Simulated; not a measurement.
## Simulated STM of Ir(110)-(2x1)-K surface alloy

Wanted: filled- and empty-state images of Ir(110)-(2x1)-K surface alloy.

Main program and level: unnamed code; plane-wave DFT, PBEsol, built-in PAW, in the first sound run; inputs show where later runs differ.

## Step 1: Set-up

The cell holds 10 atoms: 9 Ir and 1 K. Cell: a = 3.840 Å, b = 5.431 Å, c = 23.723 Å, α = 90.0°, β = 90.0°, γ = 90.0°. Vacuum lies along c.

## Step 2: Relaxing the slab

The structure is relaxed first, because levels and dipoles at a surface follow the positions of the outer atoms.

Contents of input.yaml:

```yaml
crystal:
  lattice:
    - [3.84, 0.0, 0.0]
    - [0.0, 5.4305800795, 0.0]
    - [0.0, 0.0, 23.7225800795]
  atoms:
    - { symbol: Ir, position: [0.0, 0.0, 0.3583084121] }
    - { symbol: Ir, position: [0.0, 0.5, 0.3583084121] }
    - { symbol: Ir, position: [0.5, 0.25, 0.4155384864] }
    - { symbol: Ir, position: [0.5, 0.75, 0.4155384864] }
    - { symbol: Ir, position: [0.0, 0.0, 0.4727685607] }
    - { symbol: Ir, position: [0.0, 0.5, 0.4727685607] }
    - { symbol: Ir, position: [0.5, 0.25, 0.529998635] }
    - { symbol: Ir, position: [0.5, 0.75, 0.529998635] }
    - { symbol: Ir, position: [0.0, 0.0, 0.5872287092] }
    - { symbol: K, position: [0.0, 0.5, 0.6416915879] }
kpoints:
  mp_grid: { grid: [7, 5, 1] }
hamiltonian:
  xc: pbesol
scf:
  occupations: { method: fermi_dirac, width: 0.1 }
  convergence: { dr2_threshold: 1.0e-08 }
efield:
  axis: 3
  dipole_correction: true
  ramp_position: 0.97
  ramp_width: 0.06
relax:
  f_tol: 0.015
  max_steps: 90
  constraints: [{ sites: [0, 1, 2, 3] }]
output:
  write_potential: true
  write_density: true
  volumetric_format: npy
```

Run with:

```sh
dft run input.yaml --threads 4 --pin off --max-ram 6144MiB --backend cpu --events-out ev --progress --plain --runs-dir out
```

Numbers of over 12 decimals in the logs are rounded to 6 here.

Output:

```text
Engine: dft, x86_64-unknown-linux-gnu
Pseudopotentials: kind: paw
Pseudopotential: Ir, paw, valence charge 17, recommended cutoff 420 eV (normal), Ir.paw
Pseudopotential: K, paw, valence charge 9, recommended cutoff 420 eV (normal), K.paw
Functional definition: PBEsol
  exchange = pbesol_x
  correlation = pbesol_c
Crystal: 10 atoms, lattice volume = 494.697 Å³
Basis set: ecut = 420 eV, 9689 PW (Γ), exchange–correlation on 54×80×320 points (8 copies of the dense FFT grid, shifted against one another)
Bands: 98, of which v1, the nominal top of the filled ones, is band 81 counted from 1 (80 counted from 0)
Symmetry: 4 space group operations
Space group: Pmm2 (ITA 25), of the structure as read, at distance tolerance 7.9e-5 Å
k-points: 12 of 35
Non-local potential: Ir, projectors of the file, l = 0: 3, l = 1: 2, l = 2: 2, l = 3: 1
Non-local potential: K, projectors of the file, l = 0: 3, l = 1: 2, l = 2: 2
PAW form: soft (Blöchl's): semilocal exchange-correlation on the pseudo side does not see the compensation charge
PAW frozen core: Ir, regenerated for the run's functional, and the local potential with it (the file was generated under x = pbe(κ = 0.804, μ = 0.219515), c = pbe(β = 0.066725))
PAW frozen core: K, regenerated for the run's functional, and the local potential with it (the file was generated under x = pbe(κ = 0.804, μ = 0.219515), c = pbe(β = 0.066725))
PAW one-centre angular grid: Ir, 590 points (default); XC on 64 Gauss nodes
PAW one-centre angular grid: K, 110 points (default); XC on 64 Gauss nodes
Initial density: superposition of atomic densities (neutral atoms: chi_scale 0, normalization atom), corrected by the library's trained network
Initial wavefunctions: pseudopotential atomic-orbital guess
Functional: x = pbesol(κ = 0.804, μ = 0.123457), c = pbesol(β = 0.046)
SCF iter   1: F=—  HF=-107699.105901 eV  |F-HF|=—  |Δ(HF+E_count)|=         —  Δρ=6.65e-3  dr2=4.35e-1  ethr=1.77e-3  p=0.317 e·Å  D=1.16e-1 V/Å  ΔV_dip=-2.75 eV  dr2_dipole=9.25e-2  V_vac-E_F(+/−)=2.26/5.01 eV  ⟨swp⟩=8.2  Hψ=5109  notcnv=0  defer=4
efield: sawtooth ramp at fractional position 0.9700 (set: `efield.ramp_position`, or a place that a band, a saddle search or an elastic batch's reference lends), width 0.0600; the density the first Hamiltonian is built on has a dipole p = 0.317 e·Å; the dipole correction subtracts the counter field D = 1.16e-1 V/Å, which shifts the + side's vacuum level by -2.75 eV against the − side's; the planar-averaged density in the ramp window peaks in size at 1.2e-5 e/Å³
preconditioner: auto → LDOS  [metal: Δε(μ)=0.017 eV  Ē_g=6.061 eV  σ=0.100 eV  W_gap=0.04  n_scr=96 (ndim 8)  ℏωp=15.7 eV  f_vac=0.610  D(μ)=15.55/eV (n_scr^D=120)  β→1.0]
SCF iter   2: F=—  HF=-107699.088944 eV  |F-HF|=—  |Δ(HF+E_count)|=   1.70e-2  Δρ=3.04e-3  dr2=4.03e-2  ethr=2.69e-4  p=0.332 e·Å  D=1.21e-1 V/Å  ΔV_dip=-2.88 eV  dr2_dipole=4.57e-4  V_vac-E_F(+/−)=2.22/5.10 eV  ⟨swp⟩=2.0  Hψ=2014  notcnv=0  defer=14
SCF iter   3: F=—  HF=-107699.083172 eV  |F-HF|=—  |Δ(HF+E_count)|=   5.77e-3  Δρ=1.41e-3  dr2=1.40e-2  ethr=2.49e-5  p=0.336 e·Å  D=1.23e-1 V/Å  ΔV_dip=-2.92 eV  dr2_dipole=6.36e-4  V_vac-E_F(+/−)=2.20/5.12 eV  ⟨swp⟩=3.8  Hψ=3033  notcnv=0  defer=14
SCF iter   4: F=—  HF=-107699.080790 eV  |F-HF|=—  |Δ(HF+E_count)|=   2.38e-3  Δρ=6.43e-4  dr2=3.36e-3  ethr=8.67e-6  p=0.339 e·Å  D=1.24e-1 V/Å  ΔV_dip=-2.94 eV  dr2_dipole=2.85e-4  V_vac-E_F(+/−)=2.20/5.14 eV  ⟨swp⟩=2.0  Hψ=1775  notcnv=0  defer=14
SCF iter   5: F=—  HF=-107699.080328 eV  |F-HF|=—  |Δ(HF+E_count)|=   4.63e-4  Δρ=1.49e-4  dr2=2.73e-4  ethr=2.07e-6  p=0.340 e·Å  D=1.24e-1 V/Å  ΔV_dip=-2.95 eV  dr2_dipole=2.20e-5  V_vac-E_F(+/−)=2.20/5.15 eV  ⟨swp⟩=2.4  Hψ=1668  notcnv=0  defer=14
SCF iter   6: F=—  HF=-107699.080326 eV  |F-HF|=—  |Δ(HF+E_count)|=   1.80e-6  Δρ=3.86e-5  dr2=1.58e-5  ethr=1.69e-7  p=0.341 e·Å  D=1.25e-1 V/Å  ΔV_dip=-2.96 eV  dr2_dipole=2.56e-7  V_vac-E_F(+/−)=2.20/5.16 eV  ⟨swp⟩=2.1  Hψ=1760  notcnv=0  defer=14
SCF iter   7: F=—  HF=-107699.080375 eV  |F-HF|=—  |Δ(HF+E_count)|=   4.94e-5  Δρ=1.52e-5  dr2=3.42e-6  ethr=9.74e-9  p=0.341 e·Å  D=1.25e-1 V/Å  ΔV_dip=-2.96 eV  dr2_dipole=1.10e-7  V_vac-E_F(+/−)=2.20/5.16 eV  ⟨swp⟩=2.2  Hψ=1912  notcnv=0  defer=14
SCF iter   8: F=—  HF=-107699.079642 eV  |F-HF|=—  |Δ(HF+E_count)|=   7.33e-4  Δρ=5.52e-6  dr2=3.49e-7  ethr=2.11e-9  p=0.341 e·Å  D=1.25e-1 V/Å  ΔV_dip=-2.96 eV  dr2_dipole=4.04e-10  V_vac-E_F(+/−)=2.20/5.16 eV  ⟨swp⟩=2.0  Hψ=1679  notcnv=0  defer=13
SCF iter   9: F=—  HF=-107699.079642 eV  |F-HF|=—  |Δ(HF+E_count)|=   1.16e-7  Δρ=2.17e-6  dr2=5.31e-8  ethr=2.16e-10  p=0.341 e·Å  D=1.25e-1 V/Å  ΔV_dip=-2.96 eV  dr2_dipole=1.48e-9  V_vac-E_F(+/−)=2.20/5.16 eV  ⟨swp⟩=2.7  Hψ=1922  notcnv=0  defer=13
SCF iter  10: F=-107699.079642 eV  HF=-107699.079642 eV  |F-HF|=7.09e-9  |Δ(HF+E_count)|=   6.10e-8  Δρ=6.80e-7  dr2=5.49e-9  ethr=6.17e-12  p=0.341 e·Å  D=1.25e-1 V/Å  ΔV_dip=-2.96 eV  dr2_dipole=1.66e-10  V_vac-E_F(+/−)=2.20/5.17 eV  ⟨swp⟩=10.1  Hψ=8358  notcnv=0
SCF 1 converged in 10 iterations: F = -107699.079642 eV  dr2 = 5.49e-9
  greatest PAW one-centre occupation: 1.000 electrons in one spin orbital (limit 2), on the Ir atom at site 4 (counted from 0), in its partial waves of l = 0
relax step   1: F+E_penalty+E_count = -107699.07964226 eV  Δ(F+E_penalty+E_count) = +0.000e0 eV  max|allowed force component| = 2.369e0 eV/Å  Δτ_max = 0.0000 Å  (10 SCF iters, accepted)
Initial density: handed on by an earlier stage of this run
Initial wavefunctions: those handed on with the density
iter 1 solved again at ethr=2.65e-3 eV; its pass at ethr=3.10e-3 eV (dr2=4.29e0 eV) is discarded
SCF iter   1: F=—  HF=-107699.426503 eV  |F-HF|=—  |Δ(HF+E_count)|=         —  Δρ=1.03e-2  dr2=3.41e0  ethr=2.65e-3  p=0.341 e·Å  D=1.25e-1 V/Å  ΔV_dip=-2.96 eV  dr2_dipole=1.02e0  V_vac-E_F(+/−)=2.16/5.12 eV  ⟨swp⟩=1.0  Hψ=3869  notcnv=0  defer=16
efield: sawtooth ramp at fractional position 0.9700 (set: `efield.ramp_position`, or a place that a band, a saddle search or an elastic batch's reference lends), width 0.0600; the density the first Hamiltonian is built on has a dipole p = 0.341 e·Å; the dipole correction subtracts the counter field D = 1.25e-1 V/Å, which shifts the + side's vacuum level by -2.96 eV against the − side's; the planar-averaged density in the ramp window peaks in size at 1.6e-6 e/Å³
preconditioner: auto → LDOS  [metal: Δε(μ)=0.007 eV  Ē_g=6.221 eV  σ=0.100 eV  W_gap=0.02  n_scr=96 (ndim 8)  ℏωp=15.7 eV  f_vac=0.612  D(μ)=14.81/eV (n_scr^D=110)  β→1.0]
[...]
SCF iter   8: F=—  HF=-107699.358174 eV  |F-HF|=—  |Δ(HF+E_count)|=   3.02e-8  Δρ=2.02e-6  dr2=4.53e-8  ethr=1.68e-10  p=0.364 e·Å  D=1.33e-1 V/Å  ΔV_dip=-3.15 eV  dr2_dipole=5.98e-9  V_vac-E_F(+/−)=1.94/5.09 eV  ⟨swp⟩=2.2  Hψ=1828  notcnv=0  defer=15
SCF iter   9: F=—  HF=-107699.358174 eV  |F-HF|=—  |Δ(HF+E_count)|=   4.63e-8  Δρ=1.06e-6  dr2=1.87e-8  ethr=6.17e-12  p=0.363 e·Å  D=1.33e-1 V/Å  ΔV_dip=-3.15 eV  dr2_dipole=3.24e-11  V_vac-E_F(+/−)=1.94/5.09 eV  ⟨swp⟩=10.8  Hψ=8501  notcnv=0
SCF iter  10: F=-107699.358174 eV  HF=-107699.358174 eV  |F-HF|=7.42e-10  |Δ(HF+E_count)|=   4.06e-9  Δρ=3.64e-7  dr2=2.24e-9  ethr=6.17e-12  p=0.363 e·Å  D=1.33e-1 V/Å  ΔV_dip=-3.15 eV  dr2_dipole=3.05e-11  V_vac-E_F(+/−)=1.94/5.09 eV  ⟨swp⟩=9.2  Hψ=7703  notcnv=0
SCF 3 converged in 10 iterations: F = -107699.358174 eV  dr2 = 2.24e-9
relax step   3: F+E_penalty+E_count = -107699.35817411 eV  Δ(F+E_penalty+E_count) = -4.623e-2 eV  max|allowed force component| = 2.808e-1 eV/Å  Δτ_max = 0.0698 Å  (10 SCF iters, accepted)
[...]
relax step   4: F+E_penalty+E_count = -107699.36607096 eV  Δ(F+E_penalty+E_count) = -7.897e-3 eV  max|allowed force component| = 4.039e-2 eV/Å  Δτ_max = 0.0223 Å  (9 SCF iters, accepted)
SCF iter   1: F=—  HF=-107699.367384 eV  |F-HF|=—  |Δ(HF+E_count)|=         —  Δρ=4.26e-4  dr2=2.99e-3  ethr=2.37e-5  p=0.359 e·Å  D=1.31e-1 V/Å  ΔV_dip=-3.12 eV  dr2_dipole=6.23e-4  V_vac-E_F(+/−)=1.93/5.04 eV  ⟨swp⟩=2.0  Hψ=2084  notcnv=0  defer=15
efield: sawtooth ramp at fractional position 0.9700 (set: `efield.ramp_position`, or a place that a band, a saddle search or an elastic batch's reference lends), width 0.0600; the density the first Hamiltonian is built on has a dipole p = 0.359 e·Å; the dipole correction subtracts the counter field D = 1.31e-1 V/Å, which shifts the + side's vacuum level by -3.12 eV against the − side's; the planar-averaged density in the ramp window peaks in size at 1.7e-6 e/Å³
preconditioner: auto → LDOS  [metal: Δε(μ)=0.007 eV  Ē_g=6.202 eV  σ=0.100 eV  W_gap=0.02  n_scr=96 (ndim 8)  ℏωp=15.7 eV  f_vac=0.616  D(μ)=14.21/eV (n_scr^D=104)  β→1.0]
SCF iter   2: F=—  HF=-107699.367266 eV  |F-HF|=—  |Δ(HF+E_count)|=   1.18e-4  Δρ=1.78e-4  dr2=2.86e-4  ethr=1.84e-6  p=0.360 e·Å  D=1.32e-1 V/Å  ΔV_dip=-3.12 eV  dr2_dipole=2.88e-6  V_vac-E_F(+/−)=1.92/5.04 eV  ⟨swp⟩=2.1  Hψ=1590  notcnv=0  defer=15
SCF iter   3: F=—  HF=-107699.367257 eV  |F-HF|=—  |Δ(HF+E_count)|=   9.19e-6  Δρ=8.71e-5  dr2=1.21e-4  ethr=1.76e-7  p=0.360 e·Å  D=1.32e-1 V/Å  ΔV_dip=-3.12 eV  dr2_dipole=6.20e-6  V_vac-E_F(+/−)=1.92/5.04 eV  ⟨swp⟩=3.2  Hψ=2537  notcnv=0  defer=15
SCF iter   4: F=—  HF=-107699.367245 eV  |F-HF|=—  |Δ(HF+E_count)|=   1.19e-5  Δρ=3.15e-5  dr2=1.04e-5  ethr=7.49e-8  p=0.360 e·Å  D=1.32e-1 V/Å  ΔV_dip=-3.12 eV  dr2_dipole=8.77e-7  V_vac-E_F(+/−)=1.92/5.04 eV  ⟨swp⟩=2.0  Hψ=1583  notcnv=0  defer=15
SCF iter   5: F=—  HF=-107699.366571 eV  |F-HF|=—  |Δ(HF+E_count)|=   6.74e-4  Δρ=6.63e-6  dr2=5.22e-7  ethr=6.41e-9  p=0.360 e·Å  D=1.32e-1 V/Å  ΔV_dip=-3.12 eV  dr2_dipole=2.98e-8  V_vac-E_F(+/−)=1.92/5.04 eV  ⟨swp⟩=2.1  Hψ=1645  notcnv=0  defer=15
SCF iter   6: F=—  HF=-107699.366571 eV  |F-HF|=—  |Δ(HF+E_count)|=   4.90e-7  Δρ=1.99e-6  dr2=4.80e-8  ethr=3.23e-10  p=0.360 e·Å  D=1.32e-1 V/Å  ΔV_dip=-3.12 eV  dr2_dipole=4.40e-10  V_vac-E_F(+/−)=1.91/5.04 eV  ⟨swp⟩=2.1  Hψ=1848  notcnv=0  defer=15
SCF iter   7: F=-107699.366571 eV  HF=-107699.366571 eV  |F-HF|=8.48e-9  |Δ(HF+E_count)|=   1.46e-8  Δρ=7.57e-7  dr2=6.92e-9  ethr=6.17e-12  p=0.360 e·Å  D=1.32e-1 V/Å  ΔV_dip=-3.13 eV  dr2_dipole=6.10e-11  V_vac-E_F(+/−)=1.91/5.04 eV  ⟨swp⟩=10.2  Hψ=8534  notcnv=0
SCF 5 converged in 7 iterations: F = -107699.366571 eV  dr2 = 6.92e-9
relax step   5: F+E_penalty+E_count = -107699.36657127 eV  Δ(F+E_penalty+E_count) = -5.003e-4 eV  max|allowed force component| = 1.378e-2 eV/Å  Δτ_max = 0.0119 Å  (7 SCF iters, accepted)
NSCF: frozen V_eff on 12 k-points
the band table was solved once a step of the walk had ended and its energy, with any forces and stress, was formed, with the checks that follow a solve (6068 applications of the Hamiltonian). They found nothing against the state; the energy, forces and stress were not computed again (output.eigenvalues in the input reference)
WARN: The output density's exchange-correlation potential varies sharply where the density is thin. Do not read a vacuum level from v_tot or v_xc, or from such a field of the output density. On a cell that repeats whose density bears no net charge and no dipole along the vacuum's axis use v_es (v_loc + v_h of the components); under efield.dipole_correction with no amplitude use v_es + v_field, which holds any externa [...]
SCF converged after 7 iterations
Free energy (F): -107699.366571 eV
Harris-Foulkes:  -107699.366571 eV  (|F-HF|=8.48e-9)
Internal energy: -107698.901501 eV  (E = F + TS)
E sigma→0 (E₀):  -107699.134036 eV
Entropy (-TS):   -0.465070 eV (-46.507 meV/atom)
Fermi energy:    4.482180 eV
Dipole field:    D = 0.131727 V/Å  (p = 0.360124 e·Å, saw-weighted, corrected)
Work function:   Φ+ = 1.9142 eV   Φ− = 5.0391 eV
Levels:          The Fermi level and band energies are counted from a zero that moves with the ramp; work functions are not
--- Per-component energies (eV) ---
  E_band       = -4026.356481
  E_kinetic    = 5846.620710
  E_local      = -241251.955705  (includes V_loc(G=0)·N_el)
  E_nonlocal   = 703.820810
  E_hartree    = 117821.951051
  E_xc         = -2518.414611
  E_vxc        = -2842.860126  (∫ρ·V_xc dr)
  E_paw        = -82561.648776  (= ΣΔE_a)
  E_vpaw       = -2142.235236  (= ΣTr[D̂ρ^β])
  E_aug_tail   = 0.000506  (compensation charges beyond the density's cutoff)
  E_efield     = 0.023719  (sawtooth field / dipole correction)
  E_vefield    = 16.367720  (∫n·V_field dr)
  E_ewald      = 94258.205345
  E_core_change = 2.495448  (= ΣΔE_core)
  E_smearing   = -0.465070  (= −TS)
  E_closure    = -0.000000  (closes the sum)
  Σ components = -107699.366571   (vs F -107699.366571, Δ=0.00e0)
--- Forces (eV/Å), atoms counted from 1 ---
  atom   1  Ir     0.00000000     0.00000000     1.36916482
  atom   2  Ir     0.00000000     0.00000000     1.29131854
  atom   3  Ir     0.00000000     0.31569072    -1.32884283
  atom   4  Ir     0.00000000    -0.31569072    -1.32884283
  atom   5  Ir     0.00000000     0.00000000     0.00840211
  atom   6  Ir     0.00000000     0.00000000    -0.01377852
  atom   7  Ir     0.00000000    -0.00786685     0.00073556
  atom   8  Ir     0.00000000     0.00786685     0.00073556
  atom   9  Ir     0.00000000     0.00000000    -0.00909403
  atom  10  K      0.00000000     0.00000000     0.01020691
  max |Σ_I F_I| component: 5.30e-6 eV/Å
--- Band table (eV; the first three rows and the last of 12) ---
  k-point 0: bands = [... 77 lower, 4.3165, 4.3228, 4.6158, 4.6753, 4.8638, 5.0871, 5.1653, 5.1710, ... 13 higher]
  k-point 1: bands = [... 77 lower, 4.1677, 4.2735, 4.4565, 4.6649, 4.7779, 4.7943, 5.0958, 5.2031, ... 13 higher]
  k-point 2: bands = [... 77 lower, 4.0933, 4.1078, 4.1403, 4.1986, 4.4887, 4.5254, 4.7057, 4.9090, ... 13 higher]
  k-point 11: bands = [... 77 lower, 3.4016, 3.6604, 3.9290, 4.0711, 4.3477, 4.4790, 4.6099, 4.6511, ... 13 higher]
--- Relaxed structure (5 steps of the walk, 5 accepted, 0 SCFs on fresh bases) ---
  F+E_penalty+E_count = -107699.36657127 eV   max|allowed force component| = 1.378e-2 eV/Å
  atoms:
    - { symbol: Ir, position: [0.0, 0.0, 0.358308] }
    - { symbol: Ir, position: [0.0, 0.5, 0.358308] }
    - { symbol: Ir, position: [0.5, 0.25, 0.415538] }
    - { symbol: Ir, position: [0.5, 0.75, 0.415538] }
    - { symbol: Ir, position: [0.0, 0.0, 0.468738] }
    - { symbol: Ir, position: [0.0, 0.5, 0.469933] }
    - { symbol: Ir, position: [0.5, 0.250857, 0.528362] }
    - { symbol: Ir, position: [0.5, 0.749143, 0.528362] }
    - { symbol: Ir, position: [0.0, 0.0, 0.576980] }
    - { symbol: K, position: [0.0, 0.5, 0.637350] }
```

The job ended after 97 s (4 threads of Intel Xeon Platinum 8175M at 2.50GHz (Skylake/Cascade Lake), shared host; peak memory 1.5 GiB; 6 min of CPU time).

The steps of the relaxation:

| step | energy less that of the first step (eV) | largest force component (eV/Å) |
| --- | --- | --- |
| 1 | 0.0000 | 2.3690 |
| 2 | -0.2323 | 0.8477 |
| 3 | -0.2785 | 0.2808 |
| 4 | -0.2864 | 0.0404 |
| 5 | -0.2869 | 0.0138 |

Forces are held to the 4 operations that the run works with; a distortion that breaks them can't arise in this run.

The atoms that moved most (Å):

| atom | dx | dy | dz | length |
| --- | --- | --- | --- | --- |
| Ir9 | 0.000 | 0.000 | -0.243 | 0.243 |
| K10 | 0.000 | 0.000 | -0.103 | 0.103 |
| Ir5 | 0.000 | 0.000 | -0.096 | 0.096 |
| Ir6 | 0.000 | 0.000 | -0.067 | 0.067 |
| Ir8 | 0.000 | -0.005 | -0.039 | 0.039 |
| Ir7 | 0.000 | 0.005 | -0.039 | 0.039 |

This step gave:

```yaml
energy_at_zero_smearing: -107699.1340 eV
work_function_upper_face: 1.914 eV
work_function_lower_face: 5.039 eV
dipole_along_the_normal: 0.3601 e·Å
step_between_the_vacuum_levels: -3.125 eV
```

The relaxation took 5 steps and lowered the energy by 0.29 eV; the largest force on the free atoms ends at 0.014 eV/Å.

The work function of the upper face is 1.91 eV.

[end of part 1 of 3]

[Logs are printed without paths, hosts, clocks, repeated set-up lines and the standing remarks that a program may print on its own settings, such as how far it seeks lower states.]

[Hosts, paths, dates, database ids (printed as entryN), source tags and the programs' standing remarks are cut or masked in the printed files.]
